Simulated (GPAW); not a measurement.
# 1T-ZrSeTe monolayer in an electric field

Aim: the dipole that a field along the normal induces in 1T-ZrSeTe monolayer.

Program: GPAW 26.7.0. Level of theory: GPAW, PAW setups; layer in a repeated cell with vacuum, relaxation of atoms and in-plane cell, in the first sound run; inputs show where later runs differ. Results are calculated unless marked as measured.

### 1. The structure

The cell holds 3 atoms: 1 Te, 1 Zr and 1 Se. Its edges and angles: a = 3.885 Å, b = 3.885 Å, c = 17.622 Å, α = 90.0°, β = 90.0°, γ = 120.0°. Vacuum lies along c.

Coordinates:

```cif
data_structure
_symmetry_space_group_name_H-M 'P 1'
_symmetry_Int_Tables_number 1
_cell_length_a 3.8850
_cell_length_b 3.8850
_cell_length_c 17.6220
_cell_angle_alpha 90.000
_cell_angle_beta 90.000
_cell_angle_gamma 120.000
_cell_volume 230.34
loop_
_atom_site_label
_atom_site_type_symbol
_atom_site_fract_x
_atom_site_fract_y
_atom_site_fract_z
_atom_site_occupancy
Te1 Te 0.66667 0.33333 0.39723 1
Zr2 Zr 0.00000 0.00000 0.50814 1
Se3 Se 0.33333 0.66667 0.60277 1
```

### 2. Relaxing the atoms

The atoms are relaxed first, since the surface dipole, and with it the work function, follows the positions of the outer layers.

The input, run.py:

```python
import json
import numpy as np
from ase import Atoms
from ase.filters import FrechetCellFilter
from ase.optimize import BFGS
from gpaw import GPAW, PW

slab = Atoms(
    ['Te', 'Zr', 'Se'],
    positions=[
        [1.94250, 1.12150, 7.00000],
        [0.00000, 0.00000, 8.95437],
        [-0.00000, 2.24301, 10.62198]],
    cell=[[3.885, 0.0, 0.0], [-1.9425, 3.36451, 0.0], [0.0, 0.0, 17.622]],
    pbc=[True, True, True])

slab.calc = GPAW(mode=PW(600), xc='PBE', kpts={'size': (9, 9, 1), 'gamma': True},
                 occupations={'name': 'fermi-dirac', 'width': 0.05}, nbands='160%',
                 convergence={'density': 1e-05}, maxiter=200,
                 symmetry={'tolerance': 1e-3}, txt='slab.txt')
result = {}
# The in-plane cell is free; stress needs a cell that repeats along all three vectors
path = []
opt = BFGS(FrechetCellFilter(slab, mask=[1, 1, 0, 0, 0, 1]), maxstep=0.2)
opt.attach(lambda: path.append((slab.get_potential_energy(), slab.positions.tolist(), slab.get_forces().tolist())))
result['relaxed'] = bool(opt.run(fmax=0.02, steps=45))
result['path'] = path
result['cell'] = slab.cell.tolist()
print('in-plane lattice', slab.cell.cellpar().round(4)[[0, 1, 5]])
energy = slab.get_potential_energy()
fermi = slab.calc.get_fermi_level()
v = slab.calc.get_electrostatic_potential().mean((0, 1)) - fermi
n = slab.calc.get_pseudo_density().mean((0, 1))
L = slab.cell[2, 2]
z = np.arange(len(v)) * L / len(v)
low, high = slab.positions[:, 2].min(), slab.positions[:, 2].max()
below, above = np.interp([low - 4.8, high + 4.8], z, v)
slopes = [np.interp(x, z, np.gradient(v, z)) for x in (low - 4.8, high + 4.8)]
eps = np.array([[slab.calc.get_eigenvalues(k, s) for k in range(len(slab.calc.get_ibz_k_points()))]
                for s in range(slab.calc.get_number_of_spins())]) - fermi
top, bottom = eps[eps < 0].max(), eps[eps > 0].min()
dipole = slab.get_dipole_moment()[2]
print(f'energy {energy:.4f} eV, Fermi level {fermi:.4f} eV, dipole {dipole:.5f} e A')
print(f'potential 4.8 A off the faces, from the Fermi level: lower {below:.4f} eV, upper {above:.4f} eV')
print(f'slope of the potential there: lower {slopes[0]:.5f}, upper {slopes[1]:.5f} eV/A')
print(f'nearest levels on the mesh: {top:.4f} and {bottom:.4f} eV')
print('magnetic moment', round(slab.get_magnetic_moment(), 3))
result.update(energy=energy, fermi=fermi, dipole=dipole, below=below, above=above, slopes=slopes, edges=[top, bottom],
              z=z.tolist(), v=v.tolist(), n=n.tolist(), positions=slab.positions.tolist(),
              forces=slab.get_forces(apply_constraint=False).tolist(), moments=slab.get_magnetic_moments().tolist())
json.dump(result, open('result.json', 'w'))
```

On the command line:

```console
$ OMP_NUM_THREADS=1 OPENBLAS_NUM_THREADS=1 python run.py
```

The log of the run:

```text
Step          Energy          fmax
BFGS:    0      -17.334390        1.356310
BFGS:    1      -17.380379        1.141344
BFGS:    2      -17.473640        0.312929
BFGS:    3      -17.477948        0.226244
BFGS:    4      -17.480296        0.184325
BFGS:    5      -17.486118        0.175449
BFGS:    6      -17.487601        0.179148
BFGS:    7      -17.489578        0.108846
BFGS:    8      -17.490460        0.060134
BFGS:    9      -17.490790        0.015017
in-plane lattice [  3.8771   3.8771 120.    ]
energy -17.4879 eV, Fermi level -0.8050 eV, dipole -0.00219 e A
potential 4.8 A off the faces, from the Fermi level: lower 4.9073 eV, upper 4.9147 eV
slope of the potential there: lower -0.00176, upper -0.00157 eV/A
nearest levels on the mesh: -0.2981 and 0.0419 eV
magnetic moment 0.0
```

The job ended after 4.8 min (1 thread of Arm Neoverse V2, shared host; peak memory 0.36 GiB).

This step gave:

| Item | Value |
| --- | --- |
| dipole along the normal | -0.002191 e·Å |
| levels nearest the Fermi level on the mesh | -0.2981, 0.04191 eV from the Fermi level |

Table of electrostatic potential energy of an electron (without an applied field's), less the Fermi level, planar mean by z:

| z (Å) | electrostatic potential energy of an electron (without an applied field's), less the Fermi level, planar mean (eV) |
| --- | --- |
| 0.0 | 4.91 |
| 0.5 | 4.91 |
| 1.0 | 4.91 |
| 1.5 | 4.91 |
| 2.0 | 4.91 |
| 2.5 | 4.91 |
| 3.0 | 4.91 |
| 3.5 | 4.90 |
| 4.0 | 4.90 |
| 4.5 | 4.87 |
| 5.0 | 4.76 |
| 5.5 | 4.31 |
| 6.0 | 2.49 |
| 6.5 | -4.06 |
| 7.0 | -15.5 |
| 7.5 | -10.2 |
| 8.0 | -3.33 |
| 8.5 | -8.10 |
| 9.0 | -15.4 |
| 9.5 | -8.71 |
| 10.0 | -7.63 |
| 10.5 | -14.3 |
| 11.0 | -2.94 |
| 11.5 | 3.05 |
| 12.0 | 4.51 |
| 12.5 | 4.83 |
| 13.0 | 4.90 |
| 13.5 | 4.91 |
| 14.0 | 4.92 |
| 14.5 | 4.92 |
| 15.0 | 4.92 |
| 15.5 | 4.91 |
| 16.0 | 4.91 |
| 16.5 | 4.91 |
| 17.0 | 4.91 |
| 17.5 | 4.91 |

Pseudo valence density, planar mean against z:

```csv
z (Å),"pseudo valence density, planar mean (e/Å³)"
3.0,2.2e-5
3.5,9.1e-5
4.0,3.8e-4
4.5,0.00157
5.0,0.00654
5.5,0.0267
6.0,0.0976
6.5,0.241
7.0,0.118
7.5,0.266
8.0,0.275
8.5,0.415
9.0,0.832
9.5,0.457
10.0,0.370
10.5,0.197
11.0,0.262
11.5,0.0915
12.0,0.0211
12.5,0.00457
13.0,0.00101
13.5,2.2e-4
14.0,4.9e-5
```

The relaxation lowered the energy of the cell by 0.158 eV (energies extrapolated to zero smearing; the optimiser's log prints free energies). The largest force left on a free atom is 0.015 eV/Å.

### 3. Plane waves, PBE

The work function is the vacuum plateau of the electrostatic potential less the Fermi level; a dipole layer lets the two faces have plateaus of their own.

This step: GPAW, PAW setups; slab in vacuum (GPAW 26.7.0).

The cell differs from the one that the last finished run ended in (c 17.622 → 17.370 Å).

Edit run.py of step 2 so:

```diff
@@ -3,4 +3,2 @@
 from ase import Atoms
-from ase.filters import FrechetCellFilter
-from ase.optimize import BFGS
 from gpaw import GPAW, PW
@@ -10,21 +8,14 @@
     positions=[
-        [1.94250, 1.12150, 7.00000],
-        [0.00000, 0.00000, 8.95437],
-        [-0.00000, 2.24301, 10.62198]],
-    cell=[[3.885, 0.0, 0.0], [-1.9425, 3.36451, 0.0], [0.0, 0.0, 17.622]],
-    pbc=[True, True, True])
+        [1.93854, 1.11921, 7.00000],
+        [-0.00000, -0.00000, 8.88747],
+        [0.00000, 2.23844, 10.37001]],
+    cell=[[3.87708, 0.0, 0.0], [-1.93854, 3.35765, 0.0], [0.0, 0.0, 17.37]],
+    pbc=[True, True, False])
 
-slab.calc = GPAW(mode=PW(600), xc='PBE', kpts={'size': (9, 9, 1), 'gamma': True},
+slab.calc = GPAW(mode=PW(400), xc='PBE', kpts={'size': (9, 9, 1), 'gamma': True},
                  occupations={'name': 'fermi-dirac', 'width': 0.05}, nbands='160%',
                  convergence={'density': 1e-05}, maxiter=200,
+                 poissonsolver={'dipolelayer': 'xy'},
                  symmetry={'tolerance': 1e-3}, txt='slab.txt')
 result = {}
-# The in-plane cell is free; stress needs a cell that repeats along all three vectors
-path = []
-opt = BFGS(FrechetCellFilter(slab, mask=[1, 1, 0, 0, 0, 1]), maxstep=0.2)
-opt.attach(lambda: path.append((slab.get_potential_energy(), slab.positions.tolist(), slab.get_forces().tolist())))
-result['relaxed'] = bool(opt.run(fmax=0.02, steps=45))
-result['path'] = path
-result['cell'] = slab.cell.tolist()
-print('in-plane lattice', slab.cell.cellpar().round(4)[[0, 1, 5]])
 energy = slab.get_potential_energy()
```

The log of the run:

```text
energy -17.4023 eV, Fermi level -0.7463 eV, dipole -0.00165 e A
potential 4.8 A off the faces, from the Fermi level: lower 4.9020 eV, upper 4.9224 eV
slope of the potential there: lower -0.00019, upper 0.00003 eV/A
nearest levels on the mesh: -0.2975 and 0.0419 eV
magnetic moment 0.0
```

The job ended after 17 s (1 thread; peak memory 0.19 GiB).

Numbers from this step:

- dipole along the normal: -0.001652 e·Å
- levels nearest the Fermi level on the mesh: -0.2975, 0.04189 eV from the Fermi level
- upper work function: 4.922 eV
- lower work function: 4.902 eV

The electrostatic potential energy of an electron (without an applied field's), less the Fermi level, planar mean by z:

z (Å), electrostatic potential energy of an electron (without an applied field's), less the Fermi level, planar mean (eV) and a bar from the least value:
```
      0.0        4.9 ##############################
      0.5        4.9 ##############################
      1.0        4.9 ##############################
      1.5        4.9 ##############################
      2.0        4.9 ##############################
      2.5        4.9 ##############################
      3.0        4.9 ##############################
      3.5        4.9 ##############################
      4.0        4.9 ##############################
      4.5        4.9 ##############################
      5.0        4.7 ##############################
      5.5        4.1 #############################
      6.0        1.7 #########################
      6.5       -6.5 ##############
      7.0      -16.2 
      7.5       -7.9 ############
      8.0       -3.4 ##################
      8.5      -10.2 ########
      9.0      -14.9 ##
      9.5       -7.3 #############
     10.0       -9.3 ##########
     10.5      -12.9 #####
     11.0       -1.0 ######################
     11.5        3.6 ############################
     12.0        4.6 ##############################
     12.5        4.9 ##############################
     13.0        4.9 ##############################
     13.5        4.9 ##############################
     14.0        4.9 ##############################
     14.5        4.9 ##############################
     15.0        4.9 ##############################
     15.5        4.9 ##############################
     16.0        4.9 ##############################
     16.5        4.9 ##############################
     17.0        4.9 ##############################
```

The pseudo valence density, planar mean by z:

z (Å), pseudo valence density, planar mean (e/Å³) and a bar from the least value:
```
     0.00      0.000 
     0.43      0.000 
     0.86      0.000 
     1.29      0.000 
     1.93      0.000 
     2.36      0.000 
     2.79      0.000 
     3.22      0.000 
     3.65      0.000 
     4.07      0.001 
     4.72      0.004 
     5.15      0.013 
     5.58      0.043 ##
     6.00      0.126 #####
     6.43      0.249 #########
     6.86      0.122 #####
     7.51      0.302 ###########
     7.93      0.270 ##########
     8.36      0.385 ##############
     8.79      0.804 ##############################
     9.22      0.599 ######################
     9.65      0.374 ##############
    10.29      0.201 #######
    10.72      0.293 ###########
    11.15      0.166 ######
    11.58      0.053 ##
    12.01      0.015 #
    12.44      0.004 
    13.08      0.001 
    13.51      0.000 
    13.94      0.000 
    14.37      0.000 
    14.80      0.000 
    15.23      0.000 
    15.87      0.000 
    16.30      0.000 
    16.73      0.000 
    17.16      0.000
```

The potential is flat to 1.9e-4 eV/Å where it is read, so the vacuum is wide enough.

### 4. In a field

A uniform field along the normal polarises the slab; the atoms stay fixed, so this is the electronic response alone.

Edit run.py of step 3 so:

```diff
@@ -4,2 +4,3 @@
 from gpaw import GPAW, PW
+from gpaw.external import ConstantElectricField
 
@@ -18,2 +19,3 @@
                  poissonsolver={'dipolelayer': 'xy'},
+                 external=ConstantElectricField(-0.2, [0, 0, 1]),
                  symmetry={'tolerance': 1e-3}, txt='slab.txt')
```

The log of the run:

```text
energy -17.4107 eV, Fermi level -0.7382 eV, dipole -0.08269 e A
potential 4.8 A off the faces, from the Fermi level: lower 4.3219 eV, upper 5.4714 eV
slope of the potential there: lower -0.00013, upper 0.00007 eV/A
nearest levels on the mesh: -0.2871 and 0.0415 eV
magnetic moment 0.0
```

It took 50 s on 1 thread; peak memory 0.28 GiB.

This step gave:

```yaml
dipole_along_the_normal: -0.08269 e·Å
levels_nearest_the_fermi_level_on_the_mesh: -0.2871, 0.04146 eV from the Fermi level
potential_below_the_slab_the_applied_field_s_own_ramp_left_out: 4.322 eV from the Fermi level
potential_above_the_slab_the_applied_field_s_own_ramp_left_out: 5.471 eV from the Fermi level
```

Table of electrostatic potential energy of an electron (without an applied field's), less the Fermi level, planar mean by z:

z (Å), electrostatic potential energy of an electron (without an applied field's), less the Fermi level, planar mean (eV) and a bar from the least value:
```
      0.0        4.9 #############################
      0.5        4.3 ############################
      1.0        4.3 ############################
      1.5        4.3 ############################
      2.0        4.3 ############################
      2.5        4.3 ############################
      3.0        4.3 ############################
      3.5        4.3 ############################
      4.0        4.3 ############################
      4.5        4.3 ############################
      5.0        4.1 ############################
      5.5        3.6 ###########################
      6.0        1.2 ########################
      6.5       -6.9 #############
      7.0      -16.5 
      7.5       -8.1 ###########
      8.0       -3.6 ##################
      8.5      -10.2 #########
      9.0      -14.9 ##
      9.5       -7.2 #############
     10.0       -9.0 ##########
     10.5      -12.5 #####
     11.0       -0.6 ######################
     11.5        4.1 ############################
     12.0        5.2 ##############################
     12.5        5.4 ##############################
     13.0        5.5 ##############################
     13.5        5.5 ##############################
     14.0        5.5 ##############################
     14.5        5.5 ##############################
     15.0        5.5 ##############################
     15.5        5.5 ##############################
     16.0        5.5 ##############################
     16.5        5.5 ##############################
     17.0        5.4 ##############################
```

The dipole is now -0.0827 e Å, against -0.0017 in the run without a field.

### 5. In a field

Edit run.py of step 4 so:

```diff
@@ -19,3 +19,3 @@
                  poissonsolver={'dipolelayer': 'xy'},
-                 external=ConstantElectricField(-0.2, [0, 0, 1]),
+                 external=ConstantElectricField(-0.1, [0, 0, 1]),
                  symmetry={'tolerance': 1e-3}, txt='slab.txt')
```

The log of the run:

```text
energy -17.4045 eV, Fermi level -0.7419 eV, dipole -0.04208 e A
potential 4.8 A off the faces, from the Fermi level: lower 4.6112 eV, upper 5.1962 eV
slope of the potential there: lower -0.00016, upper 0.00005 eV/A
nearest levels on the mesh: -0.2923 and 0.0417 eV
magnetic moment 0.0
```

Elapsed: 50 s, on 1 thread; peak memory 0.28 GiB.

Numbers from this step:

| Item | Value |
| --- | --- |
| dipole along the normal | -0.04208 e·Å |
| levels nearest the Fermi level on the mesh | -0.2923, 0.04167 eV from the Fermi level |
| potential below the slab, the applied field's own ramp left out | 4.611 eV from the Fermi level |
| potential above the slab, the applied field's own ramp left out | 5.196 eV from the Fermi level |

Table of electrostatic potential energy of an electron (without an applied field's), less the Fermi level, planar mean by z:

z (Å), electrostatic potential energy of an electron (without an applied field's), less the Fermi level, planar mean (eV) and a bar from the least value:
```
      0.0        4.9 ##############################
      0.5        4.6 #############################
      1.0        4.6 #############################
      1.5        4.6 #############################
      2.0        4.6 #############################
      2.5        4.6 #############################
      3.0        4.6 #############################
      3.5        4.6 #############################
      4.0        4.6 #############################
      4.5        4.6 #############################
      5.0        4.4 #############################
      5.5        3.8 ############################
      6.0        1.4 #########################
      6.5       -6.7 #############
      7.0      -16.3 
      7.5       -8.0 ############
      8.0       -3.5 ##################
      8.5      -10.2 #########
      9.0      -14.9 ##
      9.5       -7.3 #############
     10.0       -9.2 ##########
     10.5      -12.7 #####
     11.0       -0.8 ######################
     11.5        3.8 ############################
     12.0        4.9 ##############################
     12.5        5.1 ##############################
     13.0        5.2 ##############################
     13.5        5.2 ##############################
     14.0        5.2 ##############################
     14.5        5.2 ##############################
     15.0        5.2 ##############################
     15.5        5.2 ##############################
     16.0        5.2 ##############################
     16.5        5.2 ##############################
     17.0        5.2 ##############################
```

The dipole is now -0.0421 e Å, against -0.0017 in the run without a field.

### 6. In a field

Edit run.py of step 5 so:

```diff
@@ -19,3 +19,3 @@
                  poissonsolver={'dipolelayer': 'xy'},
-                 external=ConstantElectricField(-0.1, [0, 0, 1]),
+                 external=ConstantElectricField(-0.05, [0, 0, 1]),
                  symmetry={'tolerance': 1e-3}, txt='slab.txt')
```

The log of the run:

```text
energy -17.4029 eV, Fermi level -0.7440 eV, dipole -0.02177 e A
potential 4.8 A off the faces, from the Fermi level: lower 4.7564 eV, upper 5.0591 eV
slope of the potential there: lower -0.00017, upper 0.00004 eV/A
nearest levels on the mesh: -0.2949 and 0.0418 eV
magnetic moment 0.0
```

Elapsed: 50 s, on 1 thread; peak memory 0.28 GiB.

Electrostatic potential energy of an electron (without an applied field's), less the Fermi level, planar mean against z:

z (Å), electrostatic potential energy of an electron (without an applied field's), less the Fermi level, planar mean (eV) and a bar from the least value:
```
        0        4.9 ##############################
        1        4.8 ##############################
        2        4.8 ##############################
        3        4.8 ##############################
        4        4.7 ##############################
        5        4.6 #############################
        6        1.6 #########################
        7      -16.3 
        8       -3.5 ##################
        9      -14.9 ##
       10       -9.2 ##########
       11       -0.9 ######################
       12        4.8 ##############################
       13        5.0 ##############################
       14        5.1 ##############################
       15        5.1 ##############################
       16        5.1 ##############################
       17        5.0 ##############################
```

(Part 1 of 2 ends here.)

[Logs are printed without paths, hosts, clocks, repeated set-up lines and the standing remarks that a program may print on its own settings, such as how far it seeks lower states.]

[Hosts, paths, dates, database ids (printed as entryN), source tags and the programs' standing remarks are cut or masked in the printed files.]
